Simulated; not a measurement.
# The (110) face of zinc-blende SiC (18-atom slab): surface electronic structure, part 2 of 3

How far below the vacuum do the levels of the (110) face of zinc-blende SiC (18-atom slab) lie, and where along the normal do they sit?

DFT, PBEsol, plane-wave PAW, scalar-relativistic; PAW set soft_1.

So far: The structure; Relaxation.

### 2. Relaxation (continued)

Relaxation path:

```csv
step,energy less that of the first step (eV),largest force component (eV/Å)
1,0.0000,5.9426
2,-1.3656,2.6904
3,-1.8519,0.5122
4,-1.8722,0.3565
5,-1.8875,0.1266
6,-1.8887,0.0069
7,-1.8887,0.0070
```

Forces are held to the 4 operations that the run works with; a distortion that breaks them can't arise in this run.

The atoms that moved most (Å):

| atom | dx | dy | dz | length |
| --- | --- | --- | --- | --- |
| Si2 | 0.000 | 0.215 | -0.005 | 0.215 |
| Si17 | 0.000 | 0.215 | 0.005 | 0.215 |
| C1 | 0.000 | -0.024 | -0.161 | 0.163 |
| C18 | 0.000 | -0.024 | 0.161 | 0.163 |
| Si3 | 0.000 | 0.000 | 0.048 | 0.048 |
| Si15 | 0.000 | 0.000 | -0.048 | 0.048 |
| C16 | 0.000 | -0.026 | -0.009 | 0.027 |
| C4 | 0.000 | -0.026 | 0.009 | 0.027 |

This step gave:

```
free energy                                                         : -7813.1287 eV
Fermi energy                                                        : 2.621 eV
symmetry operations                                                 : 4
gap on the k-mesh                                                   : 0.1885 eV
ionisation potential, upper face                                    : 5.505 eV
upper vacuum level less the lowest empty level (Kohn–Sham affinity) : 5.317 eV
ionisation potential, lower face                                    : 5.505 eV
```

The relaxation ends 105 meV an atom lower, with a largest force component of 0.0070 eV/Å on the free atoms.

### 3. Layer-resolved bands, DOS and potential

The main run: bands along the zone's path, each state's share in the top and middle regions, the DOS and the planar potential.

File input.yaml:

```yaml
crystal:
  lattice:
    - [3.082985566, 0.0, 0.0]
    - [0.0, 4.36, 0.0]
    - [0.0, 0.0, 26.6319422639]
  atoms:
    - { symbol: C, position: [0.5, 0.2444956937, 0.7311030826] }
    - { symbol: Si, position: [0.0, 0.0493390616, 0.7219624933] }
    - { symbol: Si, position: [0.5, 0.4999553219, 0.6754638677] }
    - { symbol: C, position: [0.0, 0.7441102377, 0.6739943062] }
    - { symbol: Si, position: [0.0, 0.003017067, 0.6152526394] }
    - { symbol: C, position: [0.5, 0.2531501997, 0.6158305994] }
    - { symbol: Si, position: [0.5, 0.5, 0.55788135] }
    - { symbol: C, position: [0.0, 0.75, 0.55788135] }
    - { symbol: Si, position: [0.0, 0.0, 0.5] }
    - { symbol: C, position: [0.5, 0.25, 0.5] }
    - { symbol: Si, position: [0.5, 0.5, 0.44211865] }
    - { symbol: C, position: [0.0, 0.75, 0.44211865] }
    - { symbol: Si, position: [0.0, 0.003017067, 0.3847473606] }
    - { symbol: C, position: [0.5, 0.2531501997, 0.3841694006] }
    - { symbol: Si, position: [0.5, 0.4999553219, 0.3245361323] }
    - { symbol: C, position: [0.0, 0.7441102377, 0.3260056938] }
    - { symbol: Si, position: [0.0, 0.0493390616, 0.2780375067] }
    - { symbol: C, position: [0.5, 0.2444956937, 0.2688969174] }
kpoints:
  mp_grid: { grid: [8, 6, 1] }
scf:
  occupations: { method: fermi_dirac, width: 0.02 }
  n_extra_bands: 14
hamiltonian:
  xc: pbesol
  pseudopotentials: { kind: paw, paw: { folder: soft_1 }, xc_functional: pbe }
output:
  forces: true
  write_potential: true
  volumetric_format: []
  dos:
    projected:
      site_lists:
        layer_1: [1, 0]
        layer_2: [3, 2]
        layer_3: [5, 4]
        middle: [8, 9]
        other_layers: [6, 7, 10, 11, 12, 13, 14, 15, 16, 17]
    de: 0.05
    e_range: [-30, 12]
    method: { smearing: { sigma: 0.12, scheme: gaussian } }
  eigenstates:
    kpoints:
      - [0.5, 0.0, 0.0]
      - [0.45, 0.0, 0.0]
      - [0.4, 0.0, 0.0]
      - [0.35, 0.0, 0.0]
      - [0.3, 0.0, 0.0]
      - [0.25, 0.0, 0.0]
      # [... 28 more points ...]
      - [0.5, 0.125, 0.0]
      - [0.5, 0.0625, 0.0]
    e_range: [-8.0, 6.0]
    unfold:
      supercell_matrix: [[1, 0, 0], [0, 1, 0], [0, 0, 1]]
      layers:
        axis: 3
        edges: [0.118702, 0.355088, 0.413808, 0.586192, 0.644911, 0.881297]
```

Started as:

```sh
> dft run input.yaml --threads 4 --pin off --max-ram 11264MiB --backend cpu --events-out ev --progress --plain --runs-dir out
```

Numbers of over 12 decimals in the logs are rounded to 6 here.

The log of the run:

```text
[...]
Crystal: 18 atoms, lattice volume = 357.982 Å³
Basis set: ecut = 420 eV, 6981 PW (Γ), exchange–correlation on 48×60×360 points (8 copies of the dense FFT grid, shifted against one another)
Bands: 50, of which v1, the nominal top of the filled ones, is band 36 counted from 1 (35 counted from 0)
Symmetry: 4 space group operations
[...]
k-points: 20 of 48 (time reversal used)
[...]
SCF iter   1: F=—  HF=-7830.817425 eV  |F-HF|=—  |Δ(HF+E_count)|=         —  Δρ=1.09e-1  dr2=5.60e1  ethr=3.10e-3  ⟨swp⟩=10.7  Hψ=6419  notcnv=0  defer=57
[...]
SCF iter  11: F=-7813.128745 eV  HF=-7813.128745 eV  |F-HF|=2.33e-9  |Δ(HF+E_count)|=   1.52e-8  Δρ=1.23e-6  dr2=7.25e-9  ethr=1.39e-10  ⟨swp⟩=12.3  Hψ=7649  notcnv=0
SCF 1 converged in 11 iterations: F = -7813.128745 eV  dr2 = 7.25e-9
[...]
NSCF: frozen V_eff on 36 k-points
[...]
SCF converged after 11 iterations
Free energy (F): -7813.128745 eV
[...]
Internal energy: -7813.128655 eV  (E = F + TS)
E sigma→0 (E₀):  -7813.128700 eV
Entropy (-TS):   -0.000091 eV (-0.005 meV/atom)
Fermi energy:    2.620907 eV
[...]
--- Forces (eV/Å), atoms counted from 1 ---
  atom   1  C     -0.00000000     0.00187637     0.00234901
  atom   2  Si     0.00000000    -0.00368117    -0.00696665
  atom   3  Si     0.00000000    -0.00254441     0.00679533
  atom   4  C      0.00000000     0.00435677    -0.00294445
  atom   5  Si     0.00000000     0.00115322    -0.00161189
  atom   6  C      0.00000000    -0.00342441    -0.00096167
  atom   7  Si     0.00000000    -0.03908538     0.04832212
  atom   8  C      0.00000000    -0.02575860    -0.03486895
  atom   9  Si     0.00000000     0.09586455     0.00000000
  atom  10  C      0.00000000     0.03838252     0.00000000
  atom  11  Si     0.00000000    -0.03908538    -0.04832212
  atom  12  C      0.00000000    -0.02575860     0.03486895
  atom  13  Si     0.00000000     0.00115322     0.00161189
  atom  14  C      0.00000000    -0.00342441     0.00096167
  atom  15  Si     0.00000000    -0.00254441    -0.00679533
  atom  16  C      0.00000000     0.00435677     0.00294445
  atom  17  Si     0.00000000    -0.00368117     0.00696665
  atom  18  C     -0.00000000     0.00187637    -0.00234901
  max |Σ_I F_I| component: 3.19e-5 eV/Å
--- Band table (eV; the first three rows and the last of 20) ---
  k-point 0: bands = [... 32 lower, 1.7988, 1.9200, 2.0740, 2.1378, 3.6382, 4.2783, 5.1054, 5.4253, ... 10 higher]
  k-point 1: bands = [... 32 lower, 1.5536, 1.6051, 1.9430, 2.1603, 3.9108, 4.5173, 5.2720, 5.4794, ... 10 higher]
  k-point 2: bands = [... 32 lower, 1.0438, 1.1279, 2.0055, 2.0343, 4.5813, 4.8994, 5.2952, 5.6174, ... 10 higher]
  k-point 19: bands = [... 32 lower, 0.5915, 0.7449, 2.3942, 2.5259, 4.1073, 4.2189, 6.7996, 6.8611, ... 10 higher]
```

Wall time 71 s (4 threads of Intel Xeon at 2.50GHz (Skylake/Cascade Lake), shared host); peak memory 1.1 GiB.

The column dr2 measures how far the density is from self-consistency, as an energy; F and HF (Harris–Foulkes) agree once it is small.

Numbers from this step:

```yaml
gap_on_the_k_mesh: 0.1884 eV
zero_of_energy: valence-band maximum
share_of_occupied_states_in_no_projected_shell: 0.0103 of the occupied states in the window
```

A(k,E), total over k along the path and E. Zero: valence-band maximum.

Ten even steps from '_' (0.1 eV⁻¹) to '@' (12.3 eV⁻¹), each cell a mean:
```
------::..--::====::....--======----::::..::::::::::........::..::--------
......::--....::::::::::....::::==----==--++++--::--------::::::::::......
::::----..::::::................__::::::::..__::------------::::....----::
::::....::::--..__........____......::..____________________--..........::
......::..::..::--::::::::::::......__________________________::::........
....____::..::................::..............__________________::........
........::______................______________....::........______........
....__::__________........__________________________________..::..____....
__::..____________________________________________________________::::..__
::__________________________________________........::::::::..........::::
..::::......::::::--====--::::::::::::::::....____________________........
________........==========++++--....______________________________________
____....__....==::::::::::::--++%%@@%%%%******++====--------::....________
::::....::--==--::::::::::------==##@@##++::----::------::::--==----::::::
::----++====--::::::::::------++++::__--++==....==::::::------==++------::
++==++------::----========----::......__..==--..__::::::::::..::--++====++
==++----==------==::::::::::::........::....==--..::::::------------**++==
--::..====------..........::..____..____::::__--::__..::::::::--==--::----
__::==::::::==::::::::::::..____..________..::__::==::::::::::____________
..::..::::--........::..____..::............--::________________________..
++::..__..______________......______________..==--..________________::++++
..--------::::............::......::::::::....__++==--::::::::::--++++::..
```
Columns: k along the path (Å⁻¹) from 0 to 3.48 (not evenly spaced); rows upwards: E (eV) from -7.61 to 5.79.

A(k,E), top over k along the path and E. Zero: valence-band maximum.

Values in eV⁻¹, 12 rows by 16 columns, each cell a mean:
```
0.79 0.66 0.73 0.94 0.64 0.77 0.93 0.86 0.71 0.77 0.68 0.59 0.60 0.76 0.74 0.81
0.66 0.73 0.59 0.39 0.33 0.33 0.31 0.60 0.71 0.32 0.40 0.39 0.43 0.59 0.59 0.64
0.33 0.42 0.65 0.96 0.91 0.92 0.85 0.41 0.17 0.12 0.07 0.05 0.04 0.26 0.39 0.31
0.29 0.48 0.52 0.32 0.36 0.39 0.50 0.64 0.67 0.67 0.71 0.71 0.68 0.36 0.19 0.29
0.59 0.40 0.04 0.06 0.17 0.14 0.06 0.05 0.05 0.06 0.08 0.12 0.15 0.47 0.69 0.54
0.85 0.59 0.56 0.63 0.78 0.73 0.67 0.70 0.73 0.75 0.73 0.68 0.67 0.69 0.75 0.92
0.14 0.34 0.38 0.77 0.93 1.01 1.08 0.86 0.71 0.66 0.52 0.39 0.35 0.19 0.11 0.10
0.83 0.77 0.87 0.79 0.72 0.81 1.18 1.81 1.78 0.81 0.88 0.91 0.86 0.99 0.89 0.87
0.99 0.94 1.13 1.00 1.07 1.03 0.86 0.38 0.45 1.01 0.42 0.75 0.86 0.99 1.07 0.95
0.78 0.89 0.86 0.90 0.58 0.55 0.37 0.35 0.44 0.65 0.83 0.47 0.60 0.58 0.71 0.86
0.54 0.76 0.69 0.42 0.42 0.30 0.35 0.45 0.45 0.67 0.58 0.31 0.16 0.07 0.07 0.26
0.93 0.68 0.52 0.37 0.31 0.45 0.46 0.42 0.42 0.45 0.96 0.66 0.31 0.41 0.96 1.17
```
Columns: k along the path (Å⁻¹) from 0 to 3.48 (not evenly spaced); rows upwards: E (eV) from -7.61 to 5.79.

A(k,E), middle over k along the path and E. Zero: valence-band maximum.

Ten even steps from '_' (0.02 eV⁻¹) to '@' (4.37 eV⁻¹), each cell a mean:
```
::::......--..::::..__..::------::::....::::::::::::............::==--::::
......::--....::::..........::--++==--====****==::::----==::......::......
----==--....::--..................--::::::....--==========++::..____------
::::....::::--..__........____....__::..____________________++..__......::
..........--..__..________....__....__________________________==::........
______..::__________......______________________________________--..______
....::::________..__________..____________________________________::--....
....__..__________..........__________________________________________....
__________________________________________________________________________
__________________________________________________________________________
________________..--------....____________________________________________
__________....::++========****++::..______________________________________
__..........::++::::....::::::++%%@@@@@@######**++++======--::....________
::......----==::::::::::::::----==**@@##++::----::::------::==++--::::::::
....::++====--..::::::::::::::==++::__::++==....==::::::::------++--::....
**++**--::::::------------::----......__..==--..__::::..........::++==++**
++**++----::::::--::......::::..__....::....==--....::::::::::::::--%%##++
--::::++++----::..____..::::..____..____::::__----__..::::::--++++==::----
__::==::::::==--::::::::::______..________::..__::==----------..__________
..::..::::::....::::::..____..::............--..________________________..
==::..__..____..____________..________________==::..________________::++==
..::::----::::................__............____++++--::::::::::::++++....
```
Columns: k along the path (Å⁻¹) from 0 to 3.48 (not evenly spaced); rows upwards: E (eV) from -7.61 to 5.79.

Peaks of A(k,E) at the labelled points: for each region the eleven nearest the zero at most, each over 6 % of that point's highest, and the highest may be left out; weight and spread sum the levels within three half widths or 0.3 eV, so near peaks share levels. Peaks of the spectral function, the first 40 of 132 rows:

| point | weight on | E (eV) | A (1/eV) | weight near the peak | rms spread of levels (eV) |
| --- | --- | --- | --- | --- | --- |
| X | total | -3.38 | 4.753 | 2 | 0.133 |
| X | total | -3.06 | 4.62 | 2 | 0.103 |
| X | total | -2.86 | 4.424 | 2 | 0.103 |
| X | total | -2.34 | 6.636 | 2 | 0.008 |
| X | total | -0.32 | 4.917 | 2 | 0.061 |
| X | total | 0.22 | 4.809 | 2 | 0.065 |
| X | total | 0.3 | 4.771 | 2 | 0.065 |
| X | total | 1.16 | 3.449 | 1 | 0 |
| X | total | 1.78 | 3.466 | 1 | 0 |
| X | total | 2.36 | 3.465 | 1 | 0 |
| X | total | 3 | 3.463 | 1 | 0 |
| X | top | -3.66 | 1.034 | 0.743 | 0.202 |
| X | top | -3.38 | 1.176 | 0.443 | 0.129 |
| X | top | -3.06 | 1.452 | 0.68 | 0.103 |
| X | top | -2.86 | 1.427 | 0.68 | 0.103 |
| X | top | -2.34 | 1.444 | 0.429 | 0.008 |
| X | top | -0.38 | 2.153 | 0.889 | 0.061 |
| X | top | 0.3 | 1.89 | 0.78 | 0.065 |
| X | top | 1.16 | 0.317 | 0.077 | 0 |
| X | top | 1.78 | 0.567 | 0.16 | 0 |
| X | top | 2.36 | 0.679 | 0.195 | 0 |
| X | top | 3 | 0.858 | 0.251 | 0 |
| X | middle | -4.06 | 4.498 | 2.631 | 0.113 |
| X | middle | -3.86 | 5.435 | 2.954 | 0.141 |
| X | middle | -3.38 | 1.336 | 0.576 | 0.132 |
| X | middle | -3.06 | 0.702 | 0.194 | 0.102 |
| X | middle | -2.86 | 0.555 | 0.194 | 0.102 |
| X | middle | -2.34 | 2.371 | 0.728 | 0.008 |
| X | middle | 0.2 | 0.769 | 0.268 | 0.057 |
| X | middle | 1.16 | 1.541 | 0.459 | 0 |
| X | middle | 1.78 | 1.888 | 0.569 | 0 |
| X | middle | 2.36 | 0.608 | 0.155 | 0 |
| X | middle | 3 | 1.105 | 0.319 | 0 |
| Γ | total | -2.86 | 4.416 | 2 | 0.139 |
| Γ | total | -2.52 | 6.7 | 2 | 0.024 |
| Γ | total | -1.88 | 3.973 | 1 | 0 |
| Γ | total | -1.4 | 9.648 | 3 | 0.025 |
| Γ | total | -1 | 4.61 | 2 | 0.136 |
| Γ | total | -0.6 | 6.414 | 4 | 0.132 |
| Γ | total | -0.42 | 7.119 | 3 | 0.091 |

The DOS has structure finer than the step of the table below, so its rows give means over 1 eV, whole bins alone (the curve runs from -17.7 to 5.12 eV). Peaks (eV: height): total -7.4: 9.41, -3.6: 11.2, -2.5: 12.0, -1.9: 9.11; C 2p -3.6: 6.91, -2.5: 8.22, -1.9: 6.81, -0.4: 6.47; Si 3p -5.2: 2.72, -3.6: 3.45, -2.5: 3.12, 2.1: 3.44; C 2s -13.1: 1.43, -12.6: 2.49, -11.4: 3.04, -11.0: 2.90; Si 3s -14.6: 0.878, -14.0: 1.18, -12.6: 1.46, -7.8: 2.79.

Table of DOS by E, zero at the valence-band maximum; means over each step; values in states/eV/cell:

```
E (eV)   total     C 2p   Si 3p    C 2s   Si 3s
   -17       0        0       0       0       0
   -16   0.320  0.00879  0.0327   0.114   0.161
   -15    1.69   0.0988   0.342   0.561   0.667
   -14    2.56    0.201   0.663   0.871   0.798
   -13    3.69    0.290    1.02    1.42   0.936
   -12    5.26    0.317    1.51    2.38    1.02
   -11    4.41    0.159    1.53    2.34   0.358
   -10  0.0809  0.00110  0.0315  0.0473  4.6e-4
    -9   0.760    0.344   0.224  0.0319   0.156
    -8    5.80     2.73    1.04   0.305    1.69
    -7    5.09     2.34   0.972   0.594    1.15
    -6    4.35     2.21    1.19   0.446   0.467
    -5    6.09     3.34    1.89   0.362   0.446
    -4    8.41     4.96    2.59   0.357   0.415
    -3    9.37     6.12    2.68   0.211   0.242
    -2    8.26     6.01    1.86   0.132   0.115
    -1    3.28     2.57   0.478  0.0975  0.0366
     0    2.69     2.14   0.261   0.168  0.0168
     1    1.03    0.206   0.599   0.107  0.0413
     2    3.38    0.614    1.92   0.323   0.232
     3    3.37    0.575    1.49   0.472   0.261
     4    4.80     1.04    1.71   0.470   0.432
```

Sums over each group's atoms; a table of it gives point samples, which can step over narrow peaks. The DOS of the group by E, zero at the valence-band maximum; 7 of 20 lines; values in states/eV:

```csv
E (eV),other layers: C 2p,other layers: Si 3p,other layers: C 2s,layer 2: C 2p,middle: C 2p,layer 3: C 2p,layer 1: C 2p
-17,0,0,0,0,0,0,0
-16,9.5e-4,0.00347,0.0243,1.9e-4,1.3e-4,1.6e-4,3.3e-4
-15,0.0579,0.210,0.333,0.00901,0.0139,0.0122,0.00866
-14,0.153,0.499,0.649,0.0315,0.0320,0.0337,0.0276
-13,0.154,0.534,0.750,0.0293,0.0392,0.0343,0.0284
-12,0.176,0.847,1.32,0.0350,0.0351,0.0254,0.0429
-11,0.0995,0.943,1.45,0.0166,0.0169,0.0163,0.0350
-10,0,0,0,0,0,0,0
-9,0.103,0.0620,0.00504,0.0180,0.0170,0.0229,0.0130
-8,1.39,0.529,0.121,0.302,0.364,0.262,0.164
-7,1.08,0.558,0.302,0.352,0.103,0.241,0.179
-6,1.43,0.755,0.331,0.357,0.319,0.250,0.208
-5,1.74,0.975,0.196,0.447,0.362,0.360,0.207
-4,2.62,1.38,0.190,0.603,0.585,0.512,0.401
-3,3.48,1.53,0.113,0.793,0.633,0.712,0.721
-2,3.03,0.939,0.0537,0.589,0.689,0.708,0.527
-1,0.770,0.133,0.0151,0.117,0.221,0.158,0.132
0,0.483,0.0490,0.0566,0.0317,0.0164,0.0613,0.382
1,0.100,0.210,0.0634,0.0220,0.00355,0.00283,0.0628
2,0.396,1.19,0.288,0.0705,0.0255,0.0444,0.198
3,0.357,1.07,0.344,0.0883,0.0605,0.0473,0.0916
4,0.566,0.974,0.264,0.0989,0.138,0.115,0.115
```

[end of part 2 of 3]

[Logs are printed without paths, hosts, clocks, repeated set-up lines and the standing remarks that a program may print on its own settings, such as how far it seeks lower states.]

[Hosts, paths, dates, database ids (printed as entryN), source tags and the programs' standing remarks are cut or masked in the printed files.]

[Maps of the electrostatic potential energy from the program leave out the sawtooth potential of an applied field or a dipole correction, so their vacuum need not be flat; work functions include it.]
